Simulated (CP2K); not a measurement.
# NEXAFS of methyl formate from linear-response TDDFT

Aim: the absorption lines of gas-phase methyl formate (C K and O K edges), atom by atom, and how they depend on functional, basis and the core-level correction.

Program: CP2K 2026.2. Level of theory: linear-response TDDFT with core-valence separation, all-electron GAPW. Results are calculated unless marked as measured.

### 1. Starting point

Bond lengths: C1–O2 1.428 Å, O2–C3 1.356 Å, C3–O4 1.220 Å, C1–H5 1.095 Å, C1–H6 1.093 Å, C1–H7 1.095 Å, C3–H8 1.101 Å. Angles: C1–O2–C3 113.8°, O2–C1–H5 110.5°, O2–C1–H6 108.1°, O2–C1–H7 110.5°, H5–C1–H6 108.4°, H5–C1–H7 110.8°, H6–C1–H7 108.5°, O2–C3–O4 126.7°, O2–C3–H8 109.0°, O4–C3–H8 124.4°.

### 2. Relaxing the start structure

The start structure is a rough guess, built from the bonding pattern.

The input, run.inp:

```
&GLOBAL
  PROJECT mol
  RUN_TYPE GEO_OPT
  PRINT_LEVEL LOW
  PREFERRED_DIAG_LIBRARY SCALAPACK
&END GLOBAL
&MOTION
  &GEO_OPT
    OPTIMIZER BFGS
    MAX_ITER 60
    MAX_FORCE 6.0E-4
    MAX_DR 6.0E-3
    RMS_DR 3.0E-3
  &END GEO_OPT
&END MOTION
&FORCE_EVAL
  &DFT
    BASIS_SET_FILE_NAME BASIS_MOLOPT_UZH
    POTENTIAL_FILE_NAME POTENTIAL_UZH
    CHARGE 0
    &MGRID
      CUTOFF 320
      REL_CUTOFF 40
    &END MGRID
    &SCF
      EPS_SCF 1.0E-6
      MAX_SCF 60
    &END SCF
    &XC
      &XC_FUNCTIONAL PBE
      &END XC_FUNCTIONAL
    &END XC
  &END DFT
  &SUBSYS
    &CELL
      ABC 12 12 12
      PERIODIC XYZ
    &END CELL
    &TOPOLOGY
      &CENTER_COORDINATES
      &END CENTER_COORDINATES
    &END TOPOLOGY
    &COORD
      C    -1.004100   -0.182700    0.061800
      O     0.304400   -0.729200    0.230400
      C     1.302500    0.144500   -0.050800
      O     1.176800    1.301500   -0.417600
      H    -1.162800    0.118800   -0.978400
      H    -1.731100   -0.960400    0.311400
      H    -1.156300    0.663900    0.738700
      H     2.270600   -0.356400    0.104600
    &END COORD
    &KIND C
      BASIS_SET TZV2P-MOLOPT-PBE-GTH-q4
      POTENTIAL GTH-PBE-q4
    &END KIND
    &KIND O
      BASIS_SET TZV2P-MOLOPT-PBE-GTH-q6
      POTENTIAL GTH-PBE-q6
    &END KIND
    &KIND H
      BASIS_SET TZV2P-MOLOPT-PBE-GTH-q1
      POTENTIAL GTH-PBE-q1
    &END KIND
  &END SUBSYS
&END FORCE_EVAL
```

Started as:

```bash
OMP_NUM_THREADS=2 cp2k.psmp -i run.inp -o run.out
```

Numbers of over 12 decimals in the logs are rounded to 6 here.

Log:

```text
 [... set-up and first SCF ...]
    15 DIIS/Diag.  0.67E-06    0.9     0.00000082       -45.7980253063 -1.39E-11
  *** SCF run converged in    15 steps ***
  Electronic density on regular grids:        -24.0000000097       -0.0000000097
  Core density on regular grids:               23.9999999988       -0.0000000012
  Total charge density on r-space grids:       -0.0000000108
  Total charge density g-space grids:          -0.0000000108
  Overlap energy of the core charge distribution:               1.45786e-06
[...]
Total charge density on r-space grids:        0.0000000697
  Total charge density g-space grids:           0.0000000697
  Overlap energy of the core charge distribution:               1.43552e-06
  Self energy of the core charge distribution:               -115.371981
  Core Hamiltonian energy:                                     33.962176
  Hartree energy:                                              47.486118
  Exchange-correlation energy:                                -11.875886
  Total energy:                                               -45.799570
 ENERGY| Total FORCE_EVAL ( QS ) energy [hartree]            -45.799570
```

Elapsed: 2.9 min, on 2 threads of Arm Neoverse V2, shared host; peak memory 0.98 GiB; 4.9 min of CPU time.

The optimisation converged. Bond lengths (Å): C1–O2 1.456, O2–C3 1.359, C3–O4 1.216, C–H 1.093 to 1.106.

### 3. C K edge, PBEh(45%), aug-cc-pVDZ

One atom of each bonding pattern is excited: C1 (bonded to O and 3 H) and C3 (bonded to 2 O and H).

The input, run.inp:

```
&GLOBAL
  PROJECT mol
  RUN_TYPE ENERGY
  PRINT_LEVEL LOW
  PREFERRED_DIAG_LIBRARY SCALAPACK
&END GLOBAL
&FORCE_EVAL
  &DFT
    BASIS_SET_FILE_NAME EMSL_BASIS_SETS
    POTENTIAL_FILE_NAME POTENTIAL
    AUTO_BASIS RI_XAS MEDIUM
    CHARGE 0
    &MGRID
      CUTOFF 300
      REL_CUTOFF 50
      NGRIDS 5
    &END MGRID
    &QS
      METHOD GAPW
    &END QS
    &POISSON
      PERIODIC NONE
      PSOLVER WAVELET
    &END POISSON
    &SCF
      SCF_GUESS ATOMIC
      EPS_SCF 1.0E-07
      MAX_SCF 60
    &END SCF
    &XC
      &XC_FUNCTIONAL
        &HYB_GGA_XC_PBEH
          _BETA 0.45
        &END HYB_GGA_XC_PBEH
      &END XC_FUNCTIONAL
      &HF
        FRACTION 0.45
        &MEMORY
          MAX_MEMORY 3000
        &END MEMORY
      &END HF
    &END XC
    &XAS_TDP
      &DONOR_STATES
        DEFINE_EXCITED BY_INDEX
        ATOM_LIST 1 3
        STATE_TYPES 1s 1s
        N_SEARCH 4
        LOCALIZE
      &END DONOR_STATES
      TAMM_DANCOFF T
      N_EXCITED 30
      GRID C 150 200
      &KERNEL
        RI_REGION 3
        &XC_FUNCTIONAL
          &HYB_GGA_XC_PBEH
            _BETA 0.45
          &END HYB_GGA_XC_PBEH
        &END XC_FUNCTIONAL
        &EXACT_EXCHANGE
          FRACTION 0.45
        &END EXACT_EXCHANGE
      &END KERNEL
    &END XAS_TDP
    &LOCALIZE
    &END LOCALIZE
  &END DFT
  &SUBSYS
    &CELL
      ABC 12 12 12
      PERIODIC NONE
    &END CELL
    &TOPOLOGY
      &CENTER_COORDINATES
      &END CENTER_COORDINATES
    &END TOPOLOGY
    &COORD
      C    -1.029518   -0.175173    0.063393
      O     0.307381   -0.729656    0.217632
      C     1.314241    0.141008   -0.056006
      O     1.190226    1.301118   -0.399999
      H    -1.186376    0.149592   -0.972300
      H    -1.711083   -0.987966    0.326272
      H    -1.163470    0.682105    0.734902
      H     2.278598   -0.381028    0.086106
    &END COORD
    &KIND C
      BASIS_SET aug-cc-pVDZ
      POTENTIAL ALL
    &END KIND
    &KIND O
      BASIS_SET aug-cc-pVDZ
      POTENTIAL ALL
    &END KIND
    &KIND H
      BASIS_SET aug-cc-pVDZ
      POTENTIAL ALL
    &END KIND
  &END SUBSYS
&END FORCE_EVAL
```

Log:

```text
[banner, memory and clock lines left out]
 [... set-up lines ...]
 [... banner ...]
 TOTAL NUMBERS AND MAXIMUM NUMBERS
  Total number of            - Atomic kinds:                                   3
                             - Atoms:                                          8
                             - Shell sets:                                    52
                             - Shells:                                        56
                             - Primitive Cartesian functions:                 96
                             - Cartesian basis functions:                    136
                             - Spherical basis functions:                    128
  Maximum angular momentum of the orbital basis functions:                     2
 SCF PARAMETERS         Density guess:                                    ATOMIC
                        max_scf:                                              60
                        max_scf_history:                                       0
                        max_diis:                                              4
                        eps_scf:                                        1.00E-07
                        eps_scf_history:                                0.00E+00
                        eps_diis:                                       1.00E-01
                        eps_eigval:                                     1.00E-05
                        level_shift [a.u.]:                             0.000000
                        Mixing method:                           DIRECT_P_MIXING
                        No outer SCF
 Extrapolation method: initial_guess
 Number of electrons:                                                         32
 Number of occupied orbitals:                                                 16
 Number of molecular orbitals:                                                16
 Number of orbital functions:                                                128
 Number of independent orbital functions:                                    128
 SCF WAVEFUNCTION OPTIMIZATION
  Step     Update method      Time    Convergence         Total energy    Change
     1 P_Mix/Diag. 0.40E+00    5.0     0.54148989      -229.5800459529 -2.30E+02
     2 P_Mix/Diag. 0.40E+00    1.6     0.32349531      -229.1588518534  4.21E-01
     3 P_Mix/Diag. 0.40E+00    1.6     0.19381119      -228.9863372226  1.73E-01
     4 P_Mix/Diag. 0.40E+00    1.5     0.11617859      -228.9129240573  7.34E-02
     5 P_Mix/Diag. 0.40E+00    1.5     0.06971325      -228.8800451977  3.29E-02
     6 DIIS/Diag.  0.51E-02    1.5     0.04233071      -228.8644684219  1.56E-02
     7 DIIS/Diag.  0.14E-02    1.5     0.00084162      -228.8473159085  1.72E-02
     8 DIIS/Diag.  0.94E-03    1.5     0.00055731      -228.8473199551 -4.05E-06
     9 DIIS/Diag.  0.90E-03    1.5     0.00055264      -228.8473207328 -7.78E-07
    10 DIIS/Diag.  0.33E-03    1.5     0.00011673      -228.8473211469 -4.14E-07
    11 DIIS/Diag.  0.44E-04    1.6     0.00003050      -228.8473211953 -4.84E-08
    12 DIIS/Diag.  0.22E-04    1.5     0.00000859      -228.8473211974 -2.04E-09
    13 DIIS/Diag.  0.10E-04    1.5     0.00000421      -228.8473211975 -1.54E-10
    14 DIIS/Diag.  0.33E-05    1.5     0.00000226      -228.8473211976 -6.57E-11
    15 DIIS/Diag.  0.47E-05    1.5     0.00000145      -228.8473211976  3.55E-12
    16 DIIS/Diag.  0.94E-06    1.5     0.00000033      -228.8473211976 -1.06E-11
    17 DIIS/Diag.  0.19E-06    1.5     0.00000013      -228.8473211976 -5.68E-13
    18 DIIS/Diag.  0.19E-06    1.5     0.00000006      -228.8473211976 -1.42E-13
  *** SCF run converged in    18 steps ***
  Electronic density on regular grids:        -24.5654356215        7.4345643785
  Core density on regular grids:               32.0000000000       -0.0000000000
  Hard and soft densities (Lebedev):         -143.4951408930     -136.0605760648
  Total Rho_soft + Rho1_hard - Rho1_soft      -32.0000004497
  Total charge density (r-space):              -0.0000004497
  Total Rho_soft + Rho0_soft (g-space):        -0.0000005117
  Overlap energy of the core charge distribution:               4.51744e-06
  Self energy of the core charge distribution:               -209.687630
  Core Hamiltonian energy:                                    -25.798956
  Hartree energy:                                              68.281302
  Exchange-correlation energy:                                 -7.216674
  Hartree-Fock Exchange energy:                               -12.677133
  GAPW| Exc from hard and soft atomic rho1:                    -9.318958
  GAPW| local Eh = 1 center integrals:                        -32.429279
  Total energy:                                              -228.847321
  !===========================================================================!
  !                              XAS TDP                                      !
  !    Starting TDDFPT driven X-rays absorption spectroscopy calculations     !
  !===========================================================================!
  # Create and initialize the XAS_TDP environment
 LOCALIZE| The spread relative to a set of orbitals is computed
 LOCALIZE| Orbitals to be localized: Those with index between          1 and        4
 LOCALIZE| Spread defined by the Berry phase operator
 LOCALIZE| Optimal unitary transformation generated by Jacobi algorithm
  XAS_TDP| Reference calculation: Restricted Closed-Shell Kohn-Sham
  XAS_TDP| Tamm-Dancoff Approximation (TDA): On
  XAS_TDP| Transition Dipole Representation: VELOCITY
  XAS_TDP| EPS_PGF_XAS: 1.0E-05 (= EPS_PGF_ORB)
  XAS_TDP| EPS_FILTER: 1.0E-10
  XAS_TDP| Radial Grid(s) Info: Kind,  na,  nr
                                   C, 150, 200
  XAS_TDP| RI Region's Radius:  3.00 Ang
  XAS_TDP| XC Kernel Functional(s) used for the kernel:
 [... set-up lines ...]
  XAS_TDP| Exact Exchange Kernel: Yes
  EXACT_EXCHANGE| Scale: 0.450
  EXACT_EXCHANGE| Potential : Coulomb
  EXACT_EXCHANGE| EPS_SCREENING: 1.0E-08
  XAS_TDP| Overlap matrix occupation:  1.00
  # Localizing core orbitals for better identification
    Spread Functional     sum_in -w_i ln(|z_in|^2)    sum_in w_i(1-|z_in|^2)
                          sum_in w_i(1-|z_in|^2)/n
    Initial Spread (Berry) :                 0.3037210997        0.3034004662
                                             0.0758501165
    Localization by iterative Jacobi rotation
    Localization  for spin   1 converged in      1 iterations
    Spread Functional     sum_in -w_i ln(|z_in|^2)    sum_in w_i(1-|z_in|^2)
                          sum_in w_i(1-|z_in|^2)/n
    Total Spread (Berry) :                   0.3037197718        0.3033991408
                                             0.0758497852
  # Diagonalize localized MOs wrt the KS matrix in the subspace of each excited
    atom for better donor state identification.
  # Assign the relevant subset of the    4  lowest energy MOs to excited atoms
                    Associated    Associated        Distance to   MO spread (Ang^2)
  Spin  MO index    atom index     atom kind    MO center (Ang)   -w_i ln(|z_ij|^2)
     1         3             3             C          1.116E-04           2.755E-02
     1         4             1             C          1.003E-04           2.755E-02
  # Integrating the xc kernel on the atomic grids ...
      Excited atom, natoms in RI_REGION:
                 1                    7
                 3                    7
  # Computing the RI 3-center Coulomb integrals ...
  # Computing the RI 3-center Exchange integrals for batch    1(/   1) of 2 atoms of kind: C
  # Start of calculations for donor state of type 1s for atom   1 of kind C
    The following localized MO(s) have been associated with the donor state(s)
    based on the overlap with the components of a minimal STO basis:
                                             Spin   MO index     overlap(sum)
                                                1          4          0.99449
    The next best overlap for spin 1 is 0.00000 for MO with index    1
    Mulliken population analysis retricted to the associated MO(s) yields:
                                                  Spin  MO index     charge
                                                     1         4      0.995
    Calculations done:
    First singlet XAS excitation energy (eV):                284.916567
  # Start of calculations for donor state of type 1s for atom   3 of kind C
    The following localized MO(s) have been associated with the donor state(s)
    based on the overlap with the components of a minimal STO basis:
                                             Spin   MO index     overlap(sum)
                                                1          3          1.00039
    The next best overlap for spin 1 is 0.00000 for MO with index    1
    Mulliken population analysis retricted to the associated MO(s) yields:
                                                  Spin  MO index     charge
                                                     1         3      1.001
    Calculations done:
    First singlet XAS excitation energy (eV):                283.265890
  !===========================================================================!
  !     End of TDDFPT driven X-rays absorption spectroscopy calculations      !
  !===========================================================================!
 ENERGY| Total FORCE_EVAL ( QS ) energy [hartree]           -228.847321
```

It took 39 s on 2 threads; peak memory 1.2 GiB; 66 s of CPU time.

128 basis functions. The leading line of an atom is its first one with 35 % of the strongest within 2.5 eV of its lowest line over the strength cut. The first lines with a strength over 0.0015, states within 0.01 eV together:

| atom | energy (eV) | states | strength, one atom |
| --- | --- | --- | --- |
| C1 (bonded to O and 3 H) | 284.92 | 1 | 0.0468 |
|  | 285.54 | 1 | 0.0029 |
|  | 286.20 | 1 | 0.0259 |
|  | 286.40 | 1 | 0.0217 |
|  | 286.88 | 1 | 0.0033 |
|  | 287.98 | 1 | 0.0127 |
|  | 287.99 | 1 | 0.0076 |
| C3 (bonded to 2 O and H) | 283.27 | 1 | 0.0745 |
|  | 287.82 | 1 | 0.0167 |
|  | 288.96 | 1 | 0.0071 |
|  | 289.21 | 1 | 0.0034 |
|  | 290.16 | 1 | 0.0028 |
|  | 290.65 | 1 | 0.0156 |
|  | 291.36 | 1 | 0.0266 |

On this uncorrected scale the thresholds (GW2X ionisation energy less its shift, from the run below) lie at C1 287.6 and C3 289.9 eV; lines above them are discretised continuum.

Broadened with Gaussians of full width 0.5 eV, alike atoms added (oscillator strength per eV; rows of zeros left out):

| E (eV) | sum | C1 | C3 |
| --- | --- | --- | --- |
| 282.75 | 0.008 | 0.000 | 0.008 |
| 283.00 | 0.064 | 0.000 | 0.064 |
| 283.25 | 0.139 | 0.000 | 0.139 |
| 283.50 | 0.076 | 0.000 | 0.076 |
| 283.75 | 0.011 | 0.000 | 0.011 |
| 284.25 | 0.001 | 0.001 | 0.000 |
| 284.50 | 0.013 | 0.013 | 0.000 |
| 284.75 | 0.064 | 0.064 | 0.000 |
| 285.00 | 0.081 | 0.081 | 0.000 |
| 285.25 | 0.028 | 0.028 | 0.000 |
| 285.50 | 0.008 | 0.008 | 0.000 |
| 285.75 | 0.009 | 0.009 | 0.000 |
| 286.00 | 0.038 | 0.038 | 0.000 |
| 286.25 | 0.079 | 0.079 | 0.000 |
| 286.50 | 0.056 | 0.056 | 0.000 |
| 286.75 | 0.018 | 0.018 | 0.000 |
| 287.00 | 0.006 | 0.006 | 0.000 |
| 287.25 | 0.002 | 0.002 | 0.001 |
| 287.50 | 0.014 | 0.004 | 0.010 |
| 287.75 | 0.058 | 0.028 | 0.030 |
| 288.00 | 0.078 | 0.056 | 0.022 |
| 288.25 | 0.039 | 0.034 | 0.005 |
| 288.50 | 0.035 | 0.031 | 0.004 |
| 288.75 | 0.065 | 0.054 | 0.010 |
| 289.00 | 0.055 | 0.037 | 0.017 |
| 289.25 | 0.020 | 0.008 | 0.012 |
| 289.50 | 0.004 | 0.001 | 0.003 |
| 289.75 | 0.003 | 0.001 | 0.002 |
| 290.00 | 0.007 | 0.000 | 0.007 |
| 290.25 | 0.012 | 0.000 | 0.012 |
| 290.50 | 0.026 | 0.001 | 0.025 |
| 290.75 | 0.029 | 0.002 | 0.027 |
| 291.00 | 0.023 | 0.002 | 0.021 |
| 291.25 | 0.048 | 0.002 | 0.046 |
| 291.50 | 0.048 | 0.001 | 0.047 |
| 291.75 | 0.026 | 0.002 | 0.024 |
| 292.00 | 0.021 | 0.008 | 0.012 |
| 292.25 | 0.027 | 0.015 | 0.012 |
| 292.50 | 0.024 | 0.011 | 0.013 |
| 292.75 | 0.014 | 0.007 | 0.006 |
| 293.00 | 0.011 | 0.008 | 0.003 |
| 293.25 | 0.013 | 0.010 | 0.003 |
| 293.50 | 0.027 | 0.010 | 0.017 |
| 293.75 | 0.046 | 0.018 | 0.028 |
| 294.00 | 0.036 | 0.017 | 0.019 |
| 294.25 | 0.032 | 0.019 | 0.013 |
| 294.50 | 0.031 | 0.018 | 0.013 |
| 294.75 | 0.028 | 0.011 | 0.017 |
| 295.00 | 0.025 | 0.014 | 0.010 |

### 4. GW2X correction, C K edge

Changed: GW2X switched on. The orbitals of the earlier run with this functional and basis are copied in, so most of the SCF is skipped.

Edit run.inp of step 3 so:

```diff
@@ -25,3 +25,3 @@
     &SCF
-      SCF_GUESS ATOMIC
+      SCF_GUESS RESTART
       EPS_SCF 1.0E-07
@@ -64,2 +64,4 @@
       &END KERNEL
+      &GW2X
+      &END GW2X
     &END XAS_TDP
```

Log:

```text
 [... SCF ...]
 Total energy:                                              -228.847321
 [...]
  # Start of calculations for donor state of type 1s for atom   1 of kind C
    The following localized MO(s) have been associated with the donor state(s)
    based on the overlap with the components of a minimal STO basis:
                                             Spin   MO index     overlap(sum)
                                                1          4          0.99449
    The next best overlap for spin 1 is 0.00000 for MO with index    1
    Mulliken population analysis retricted to the associated MO(s) yields:
                                                  Spin  MO index     charge
                                                     1         4      0.995
    - GW2X correction for donor MO with spin  1 and MO index    4:
                             iteration                convergence (eV)
                                     1                       11.138690
                                     2                        1.190305
                                     3                        0.006802
      Final GW2X shift for this donor MO (eV):   6.748770
    Calculations done:
    First singlet XAS excitation energy (eV):                291.665335
    Ionization potentials for XPS (GW2X):                    294.343755
  # Start of calculations for donor state of type 1s for atom   3 of kind C
    The following localized MO(s) have been associated with the donor state(s)
    based on the overlap with the components of a minimal STO basis:
                                             Spin   MO index     overlap(sum)
                                                1          3          1.00039
    The next best overlap for spin 1 is 0.00000 for MO with index    1
    Mulliken population analysis retricted to the associated MO(s) yields:
                                                  Spin  MO index     charge
                                                     1         3      1.001
    - GW2X correction for donor MO with spin  1 and MO index    3:
                             iteration                convergence (eV)
                                     1                       10.904469
                                     2                        1.080281
                                     3                        0.005349
      Final GW2X shift for this donor MO (eV):   7.103633
    Calculations done:
    First singlet XAS excitation energy (eV):                290.369520
    Ionization potentials for XPS (GW2X):                    296.966151
  !===========================================================================!
  !     End of TDDFPT driven X-rays absorption spectroscopy calculations      !
  !===========================================================================!
 ENERGY| Total FORCE_EVAL ( QS ) energy [hartree]           -227.805964
```

It took 14 s on 2 threads; peak memory 1.2 GiB; 24 s of CPU time.

The closing ENERGY line (-227.806 Ha) differs from the SCF total energy (-228.847 Ha); it is printed after the GW2X step and isn't used here.

Against PBEh(45%) in aug-cc-pVDZ, the leading lines move by +6.75 eV (C1, to 291.67) and +7.10 eV (C3, to 290.37).

| atom | GW2X shift (eV) | core ionisation energy (eV) | leading line (eV) | term value (eV) |
| --- | --- | --- | --- | --- |
| C1 | 6.75 | 294.34 | 291.67 | 2.67 |
| C3 | 7.10 | 296.97 | 290.37 | 6.60 |

(Part 1 of 3 ends here.)

[Banner, clock and machine lines of the logs are left out without a mark of their own.]

[Logs are printed without paths, hosts, clocks, repeated set-up lines and the standing remarks that a program may print on its own settings, such as how far it seeks lower states.]

[Hosts, paths, dates, database ids (printed as entryN), source tags and the programs' standing remarks are cut or masked in the printed files.]
